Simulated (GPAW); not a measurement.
# Core-hole calculation of the N K edge in wurtzite (GaN)₁₋ₓ(InN)ₓ at x = 0, part 2 of 3

Aim: the N K edge in wurtzite (GaN)₁₋ₓ(InN)ₓ at x = 0, one member of a composition series.

GPAW 26.7.0; X-ray absorption from dipole matrix elements to empty bands, plane-wave PAW PBE.

So far. Step 3 (Ground state of the crystal): The mesh shows a gap of 1.90 eV. The excited electron is kept all the same, so that all members of the series, with or without a gap, are treated alike.

## 5. Spectrum with XCH, N atom 2

The holes are 5.2 Å apart. In GPAW the data set carries the hole's charge, so charge=0 means a charged cell and charge=-1 a neutral one. The excited electron is kept in the cell, where it fills the lowest empty states and screens the hole. After the field has converged, empty bands are computed with the density fixed and the dipole matrix elements are summed.

The absorber has 3 Ga at 1.95 Å and 1 Ga at 1.96 Å (tetrahedral).

The input, xas.py:

```python
import numpy as np
from ase import Atoms
from ase.parallel import parprint, paropen
from gpaw import GPAW, PW, FermiDirac, Mixer, MixerDif, setup_paths
from gpaw.test import gen
setup_paths.insert(0, '.')
gen('N', name='fch1s', xcname='PBE', corehole=(1, 0, 1), write_xml=True)
from gpaw.mpi import world
world.barrier()

atoms = Atoms('GaNGaNGaNGaNGaNGaNGaNGaN',
    cell=[[6.378, 0, 0],
     [0, 5.52351, 0],
     [0, 0, 5.185]],
    scaled_positions=[[0, 0.9999918, 0.0004548],
     [0, 0.3332985, 0.1231778],
     [0, 0.3333411, 0.5004343],
     [0, 0.0000345, 0.6235841],
     [0.2500049, 0.5000011, 0.0004471],
     [0.2500413, 0.8332989, 0.1231757],
     [0.2500051, 0.8333319, 0.5004269],
     [0.2500416, 0.5000342, 0.6235801],
     [0.5, 0.0000108, 0.00044],
     [0.5, 0.3332992, 0.1231772],
     [0.5, 0.3333222, 0.50042],
     [0.5, 0.0000339, 0.6235804],
     [0.7499951, 0.5000011, 0.0004471],
     [0.7499587, 0.8332989, 0.1231757],
     [0.7499949, 0.8333319, 0.5004269],
     [0.7499584, 0.5000342, 0.6235801]],
    pbc=True)
atoms.calc = calc = GPAW(legacy_gpaw=True, mode=PW(500, force_complex_dtype=True), xc='PBE', setups={1: 'fch1s'},
    kpts={'size': (3, 3, 3), 'gamma': True}, occupations=FermiDirac(0.04),
    charge=-1, mixer=Mixer(0.1, 5, 50), maxiter=150,
    convergence={'density': 0.0001, 'eigenstates': 1e-6}, txt='scf.txt')
energy = atoms.get_potential_energy() + calc.get_reference_energy()
ef = calc.get_fermi_level()
out = dict(energy=energy, fermi=ef, forces=atoms.get_forces().tolist())
parprint(f'all-electron energy {energy:.4f} eV, Fermi level {ef:.4f} eV')
ev = np.array([[calc.get_eigenvalues(k, s) for k in range(len(calc.get_ibz_k_points()))] for s in range(calc.get_number_of_spins())])
out['homo'], out['lumo'], out['counts'] = ev[ev < ef].max(), ev[ev > ef].min(), sorted(set((ev < ef).sum((0, 2)).tolist()))
out['filled'] = (ev[:, 0] < ef).sum(1).tolist()

from ase.units import Ha
from gpaw.xas import dipole_matrix_elements
nb = int(calc.get_number_of_electrons() / 2) + 95
top, nb = nb, nb + 8 + nb // 12
nscf = calc.fixed_density(kpts={'size': (4, 4, 4), 'gamma': True}, nbands=nb,
    convergence={'bands': top, 'eigenstates': 5e-3}, maxiter=60, txt='nscf.txt')
cell = atoms.cell.array
ops = [cell.T @ U.T @ np.linalg.inv(cell.T) for U in nscf.wfs.kd.symmetry.op_scc]
filled = [32]  # bands filled in the ground state, by spin
E = np.arange(-6, 30, 0.1)
fwhm = np.interp(E, [4, 25], [0.9, 3.5])
Y, X, zero, highest = 0, 0, 1e9, 1e9
for spin in range(nscf.get_number_of_spins()):
    wfs = nscf.wfs
    mine = wfs.bd.get_slice()  # this rank's bands
    A = dipole_matrix_elements(wfs.setups[1])
    eps = np.zeros((wfs.kd.nibzkpts, nb))
    d = np.zeros((3, A.shape[1], wfs.kd.nibzkpts, nb), complex)
    for kpt in wfs.kpt_u:
        if kpt.s == spin and 1 in kpt.P_ani:
            eps[kpt.k, mine] = kpt.eps_n * Ha
            d[:, :, kpt.k, mine] = (kpt.weight * wfs.nspins / 2) ** 0.5 * np.inner(A, kpt.P_ani[1])
    world.sum(eps)
    world.sum(d)
    T = np.einsum('amkn,bmkn->abkn', d, d.conj()).real
    T = sum(np.einsum('ai,ijkn,bj->abkn', R, T, R) for R in ops) / len(ops)
    empty = np.ones_like(eps, bool) & (np.arange(nb) >= filled[spin])
    zero, highest = min(zero, eps[empty].min()), min(highest, eps[:, top - 1].min())
    lines = [(eps, T, empty)] if spin == 0 else lines + [(eps, T, empty)]
for eps, T, empty in lines:
    f = np.einsum('aakn->akn', T).reshape(3, -1)
    x = eps.ravel() - zero
    w = np.interp(x, E, fwhm) / 2.35482
    g = np.exp(-0.5 * ((E[:, None] - x) / w) ** 2) / (w * (2 * np.pi) ** 0.5)
    Y = Y + (f * empty.ravel()) @ g.T
    X = X + (f * ~empty.ravel()) @ g.T
out.update(E=E.round(2).tolist(), xas=Y.tolist(), xes=X.tolist(), zero=zero, valid=highest - zero, nk=len(eps), nb=nb)
for i in range(0, len(E), 10):
    parprint(f'{E[i]:7.2f}', *(f'{v:10.3e}' for v in Y[:, i]))
import json
with paropen('out.json', 'w') as f:
    json.dump(out, f)
```

On the command line:

```sh
$ OMP_NUM_THREADS=1 mpirun -n 4 gpaw python xas.py
```

Numbers of over 12 decimals in the logs are rounded to 6 here.

Output:

```text
Input parameters:
  charge: -1
  convergence: {density: 0.0001,
                eigenstates: 1e-06}
  kpts: {gamma: True,
         size: (3, 3, 3)}
  maxiter: 150
  mixer: {backend: pulay,
          beta: 0.1,
          method: separate,
          nmaxold: 5,
          weight: 50}
  mode: {ecut: 500.0,
         force_complex_dtype: True,
         name: pw}
  occupations: {fixmagmom: False,
                name: fermi-dirac,
                width: 0.04}
  setups: {1: fch1s}
  xc: PBE

Initialize ...

[... PAW data sets ...]

Reference energy: -434510.885647  # eV

Spin-paired calculation

[... convergence settings ...]
Symmetries present (total): 2
  [... symmetry matrices ...]

27 k-points: 3 x 3 x 3 Monkhorst-Pack grid
10 k-points in the irreducible part of the Brillouin zone
       k-points in crystal coordinates                weights
   0:     0.00000000    0.00000000    0.00000000          1/27
   1:     0.00000000    0.00000000    0.33333333          2/27
   2:     0.00000000    0.33333333   -0.33333333          2/27
   3:     0.00000000    0.33333333    0.00000000          2/27
   4:     0.00000000    0.33333333    0.33333333          2/27
   5:     0.33333333    0.00000000    0.00000000          2/27
   6:     0.33333333    0.00000000    0.33333333          4/27
   7:     0.33333333    0.33333333   -0.33333333          4/27
   8:     0.33333333    0.33333333    0.00000000          4/27
   9:     0.33333333    0.33333333    0.33333333          4/27

Wave functions: Plane wave expansion
  Cutoff energy: 500.000 eV
  Number of coefficients (min, max): 4608, 4664
  Pulay-stress correction: 0.000000 eV/Ang^3 (de/decut=0.000000)
  Using FFTW library
  Wavefunction extrapolation:
    Improved wavefunction reuse through dual PAW basis

Occupation numbers: Fermi-Dirac:
  width: 0.0400  # eV

Eigensolver
   Davidson(niter=2)

Densities:
  Coarse grid: 35*30*27 grid
  Fine grid: 70*60*54 grid
  Total Charge: 0.000000

Density mixing:
  Method: separate
  Backend: pulay
  Linear mixing parameter: 0.1
  old densities: 5
  Width of damping distribution: 1.1
  Damping of long wavelength oscillations: 50

[... Hamiltonian set-up ...]
Number of atoms: 16
Number of atomic orbitals: 64
Number of bands in calculation: 43
Number of valence electrons: 65
Bands to converge: occupied

... initialized

Initializing position-dependent things.

Density initialized from atomic densities
Creating initial wave functions:
  43 bands from LCAO basis set

Positions:
   0 Ga     0.000000    5.523465    0.002358    ( 0.0000,  0.0000,  0.0000)
   1 N      0.000000    1.840978    0.638677    ( 0.0000,  0.0000,  0.0000)
   2 Ga     0.000000    1.841213    2.594752    ( 0.0000,  0.0000,  0.0000)
   3 N      0.000000    0.000191    3.233284    ( 0.0000,  0.0000,  0.0000)
   4 Ga     1.594531    2.761761    0.002318    ( 0.0000,  0.0000,  0.0000)
   5 N      1.594763    4.602735    0.638666    ( 0.0000,  0.0000,  0.0000)
   6 Ga     1.594533    4.602917    2.594713    ( 0.0000,  0.0000,  0.0000)
[...]
13 N      4.783237    4.602735    0.638666    ( 0.0000,  0.0000,  0.0000)
  14 Ga     4.783467    4.602917    2.594713    ( 0.0000,  0.0000,  0.0000)
  15 N      4.783235    2.761944    3.233263    ( 0.0000,  0.0000,  0.0000)

Unit cell:
           periodic     x           y           z      points  spacing
  1. axis:    yes    6.378000    0.000000    0.000000    35     0.1822
  2. axis:    yes    0.000000    5.523510    0.000000    30     0.1841
  3. axis:    yes    0.000000    0.000000    5.185000    27     0.1920

  Lengths:   6.378000   5.523510   5.185000
  Angles:   90.000000  90.000000  90.000000

Effective grid spacing dv^(1/3) = 0.1861

iter:   1  -124.078096
iter:   2  -115.578037   -1.04  -0.60
iter:   3  -105.968884   -0.22  -0.69
iter:   4  -105.863289   -1.74  -1.11
iter:   5  -106.176477   -1.55  -1.17
iter:   6  -105.965879   -1.17  -1.52
iter:   7  -105.687445   -1.65  -1.58
iter:   8  -105.672601   -3.17  -2.27
iter:   9  -105.674685c  -3.31  -2.52
iter:  10  -105.670263c  -3.62  -2.39
iter:  11  -105.670616c  -3.82  -2.91
iter:  12  -105.670051c  -4.46  -2.94
iter:  13  -105.670048c  -5.55  -3.33
iter:  14  -105.670030c  -5.84  -3.36
iter:  15  -105.670028c  -6.17c -3.52
iter:  16  -105.670021c  -6.15c -3.59
iter:  17  -105.670019c  -7.16c -3.81
iter:  18  -105.670018c  -6.78c -4.06c

Converged after 18 iterations.

Dipole moment: (-0.000000, 4.583270, -6.041750) |e|*Ang

Energy contributions relative to reference atoms: (reference = -434510.885647)

Kinetic:       +267.712886
Potential:     -232.795926
External:        +0.000000
XC:            -140.513002
Entropy (-ST):   -0.017321
Local:           -0.065315
SIC:             +0.000000
--------------------------
Free energy:   -105.678679
Extrapolated:  -105.670018

Showing only first 2 kpts
 Kpt  Band  Eigenvalues  Occupancy
  0    30      6.35925    2.00000
  0    31      6.40234    2.00000
  0    32      8.03796    2.00000
  0    33     10.56960    0.00057

  1    30      6.14902    2.00000
  1    31      6.16858    2.00000
  1    32      9.65548    2.00000
[...]
Fermi level: 10.24342

No gap
No difference between direct/indirect transitions

Forces in eV/Ang:
  0 Ga    0.00000   -1.19473   -0.40439
  1 N     0.00000   -0.06929    0.08581
  2 Ga    0.00000    0.00155    1.15102
  3 N     0.00000    0.30265   -0.06204
  4 Ga    1.07823    0.57743   -0.41782
  5 N    -0.26820    0.03736    0.04351
  6 Ga    0.18120    0.08031    0.04923
[...]
13 N     0.26820    0.03736    0.04351
 14 Ga   -0.18120    0.08031    0.04923
 15 N     0.24778   -0.09676   -0.05011
Scalar-relativistic atomic PBE calculation for N (Nitrogen, Z=7)
Core hole in 1s state (1s occupation: 1.0)
300 radial gridpoints.
|------------------------------------------------|
|------------------------------------------------|
[... the atom generator's iteration count ...]

Energy contributions:
-------------------------
Kinetic:      +38.893141
XC:            -4.740592
Potential:    -73.160590
-------------------------
Total:        -39.008042

state      eigenvalue         ekin         rmax
-----------------------------------------------
1s^1.0 :   -16.784323    23.680985        0.144
2s^2.0 :    -1.344151     3.188451        0.910
2p^3.0 :    -0.921356     2.945085        0.787
-----------------------------------------------
(units: Bohr and Hartree)

Generating PAW setup
Kinetic energy of the core from tauc = 23.696066
Cutoffs:
rc(s)=1.140
rc(p)=1.000
rc(d)=1.090
rc(vbar)=1.120
rc(comp)=1.090
rc(nct)=1.140

Kinetic energy of the core states: 23.680985
Charge: 1.0
Core electrons: 1.0
Valence electrons: 5.0
Pseudo-core charge: 0.003697
Shape function alpha=8.417
Pseudo-electron charge 4.916039
state    eigenvalue         norm
--------------------------------
2s(2) :    -1.344151     1.101188
*s    :    -0.344151
2p(3) :    -0.921356     0.903322
*p    :     0.078644
*d    :     0.000000
--------------------------------

Diagonalizing with gridspacing h=0.050

state   all-electron     PAW
-------------------------------
2s:      -1.344151    -1.345632
2p:      -0.921356    -0.925433
*d:                   -0.065555
*f:                   -0.013847
-------------------------------
all-electron energy -434616.5557 eV, Fermi level 10.2434 eV
[...]
27.00  9.131e-05  9.135e-05  8.529e-05
  28.00  9.419e-05  9.287e-05  7.216e-05
  29.00  8.486e-05  8.353e-05  5.514e-05
```

Elapsed: 96 s, on 4 MPI ranks of Intel Xeon Platinum 8259CL at 2.50GHz (Skylake/Cascade Lake), shared host; peak memory 0.4 GiB.

The N K spectrum, N atom 2, excited-electron core hole (neutral cell) (energy from the bottom of the conduction band, which holds the excited electron; intensity scaled to a mean of 1 over the first 20 eV; polarised curves are means over the symmetry-equivalent atoms):

```
E (eV)  isotropic  ε ⊥ c  ε ∥ c
  -2.0       0.00   0.00   0.00
  -1.5       0.00   0.00   0.00
  -1.0       0.00   0.00   0.00
  -0.5       0.00   0.00   0.00
   0.0       0.00   0.00   0.00
   0.5       0.02   0.03   0.01
   1.0       0.07   0.08   0.05
   1.5       0.17   0.18   0.14
   2.0       0.35   0.37   0.31
   2.5       0.88   0.91   0.84
   3.0       1.68   1.55   1.94
   3.5       2.12   1.96   2.46
   4.0       2.41   2.24   2.75
   4.5       2.44   2.44   2.44
   5.0       2.89   3.16   2.34
   5.5       3.24   3.60   2.52
   6.0       2.66   2.85   2.27
   6.5       1.95   1.95   1.95
   7.0       1.46   1.32   1.75
   7.5       1.37   1.11   1.91
   8.0       1.35   1.08   1.91
   8.5       1.09   0.93   1.42
   9.0       0.83   0.80   0.89
   9.5       0.74   0.82   0.60
  10.0       0.78   0.94   0.47
  10.5       0.84   1.04   0.42
  11.0       0.86   1.07   0.43
  11.5       0.82   0.99   0.48
  12.0       0.73   0.82   0.55
  12.5       0.62   0.62   0.62
  13.0       0.51   0.45   0.64
  13.5       0.43   0.34   0.60
  14.0       0.36   0.27   0.53
  14.5       0.33   0.26   0.48
  15.0       0.35   0.28   0.47
  15.5       0.39   0.34   0.49
  16.0       0.44   0.40   0.52
  16.5       0.48   0.44   0.55
  17.0       0.51   0.47   0.59
  17.5       0.54   0.49   0.64
  18.0       0.59   0.54   0.70
  18.5       0.66   0.61   0.74
  19.0       0.72   0.70   0.77
  19.5       0.78   0.78   0.78
  20.0       0.83   0.86   0.77
  20.5       0.89   0.94   0.78
  21.0       0.95   1.02   0.81
  21.5       1.00   1.07   0.86
  22.0       1.03   1.09   0.92
  22.5       1.02   1.05   0.96
  23.0       0.97   0.98   0.96
  23.5       0.90   0.88   0.94
  24.0       0.82   0.78   0.90
  24.5       0.75   0.70   0.85
```

Main maxima below 24 eV (height): 5.4 eV (3.25), 11.0 eV (0.86) and 22.1 eV (1.03). A K edge sees empty p states on the absorber.

The total-energy difference is 406.57 eV. One term is added: -7.82 eV, since the hole is spin-paired here and a spin-polarised one costs that much less in the free atom (computed apart). The photon energy is then 398.75 eV. The functional leaves an error of a few eV in such absolute values.

## 6. Reference energy of the cell

The absorbing element, whose data set is made anew, changes for the next run, so it gets a reference energy of its own.

The input, scf.py:

```python
import numpy as np
from ase import Atoms
from ase.parallel import parprint, paropen
from gpaw import GPAW, PW, FermiDirac, Mixer, MixerDif, setup_paths
from gpaw.test import gen
setup_paths.insert(0, '.')
gen('Ga', name='nch1s', xcname='PBE', corehole=(1, 0, 0), write_xml=True)
from gpaw.mpi import world
world.barrier()

atoms = Atoms('GaNGaNGaNGaNGaNGaNGaNGaN',
    cell=[[6.378, 0, 0],
     [0, 5.52351, 0],
     [0, 0, 5.185]],
    scaled_positions=[[0, 0.9999918, 0.0004548],
     [0, 0.3332985, 0.1231778],
     [0, 0.3333411, 0.5004343],
     [0, 0.0000345, 0.6235841],
     [0.2500049, 0.5000011, 0.0004471],
     [0.2500413, 0.8332989, 0.1231757],
     [0.2500051, 0.8333319, 0.5004269],
     [0.2500416, 0.5000342, 0.6235801],
     [0.5, 0.0000108, 0.00044],
     [0.5, 0.3332992, 0.1231772],
     [0.5, 0.3333222, 0.50042],
     [0.5, 0.0000339, 0.6235804],
     [0.7499951, 0.5000011, 0.0004471],
     [0.7499587, 0.8332989, 0.1231757],
     [0.7499949, 0.8333319, 0.5004269],
     [0.7499584, 0.5000342, 0.6235801]],
    pbc=True)
atoms.calc = calc = GPAW(legacy_gpaw=True, mode=PW(500, force_complex_dtype=True), xc='PBE', setups={0: 'nch1s'},
    kpts={'size': (3, 3, 3), 'gamma': True}, occupations=FermiDirac(0.02),
    charge=0, mixer=Mixer(0.1, 5, 50), maxiter=150,
    convergence={'density': 0.0001, 'eigenstates': 1e-6}, txt='scf.txt')
energy = atoms.get_potential_energy() + calc.get_reference_energy()
ef = calc.get_fermi_level()
out = dict(energy=energy, fermi=ef, forces=atoms.get_forces().tolist())
parprint(f'all-electron energy {energy:.4f} eV, Fermi level {ef:.4f} eV')
ev = np.array([[calc.get_eigenvalues(k, s) for k in range(len(calc.get_ibz_k_points()))] for s in range(calc.get_number_of_spins())])
out['homo'], out['lumo'], out['counts'] = ev[ev < ef].max(), ev[ev > ef].min(), sorted(set((ev < ef).sum((0, 2)).tolist()))
out['filled'] = (ev[:, 0] < ef).sum(1).tolist()
import json
with paropen('out.json', 'w') as f:
    json.dump(out, f)
```

On the command line:

```sh
$ OMP_NUM_THREADS=1 mpirun -n 4 gpaw python scf.py
```

Output:

```text
Input parameters:
  convergence: {density: 0.0001,
                eigenstates: 1e-06}
  kpts: {gamma: True,
         size: (3, 3, 3)}
  maxiter: 150
  mixer: {backend: pulay,
          beta: 0.1,
          method: separate,
          nmaxold: 5,
          weight: 50}
  mode: {ecut: 500.0,
         force_complex_dtype: True,
         name: pw}
  occupations: {fixmagmom: False,
                name: fermi-dirac,
[...]
4s(2) :    -0.328732     1.135119
*s    :     0.671268
4p(1) :    -0.094810     1.011555
*p    :     0.905190
*d    :     0.000000
--------------------------------

Diagonalizing with gridspacing h=0.050

state   all-electron     PAW
-------------------------------
4s:      -0.328732    -0.328886
4p:      -0.094810    -0.094897
*d:                    0.028969
*f:                    0.063419
-------------------------------
all-electron energy -435023.1257 eV, Fermi level 7.2577 eV
[key lines of the parts left out:]
Converged after 17 iterations.
Dipole moment: (-0.000000, 4.673835, -5.985034) |e|*Ang
Free energy:    -91.980671
Fermi level: 7.25768
```

The job ended after 24 s (4 MPI ranks; peak memory 0.24 GiB).

Reference energy: -435023.126 eV with the cores included.

(Continued in part 3 of 3.)

[Banner, clock and machine lines of the logs are left out without a mark of their own.]

[Logs are printed without paths, hosts, clocks, repeated set-up lines and the standing remarks that a program may print on its own settings, such as how far it seeks lower states.]

[Hosts, paths, dates, database ids (printed as entryN), source tags and the programs' standing remarks are cut or masked in the printed files.]

[Lists of maxima count a maximum above −3 eV only where it reaches 4 % of the highest in the window and stands out from its surroundings by 2 % of it (1.5 % where it reaches 55 %); shoulders and weaker maxima are passed over, and of the rest the first, up to two pre-edge ones and the few strongest are named.]
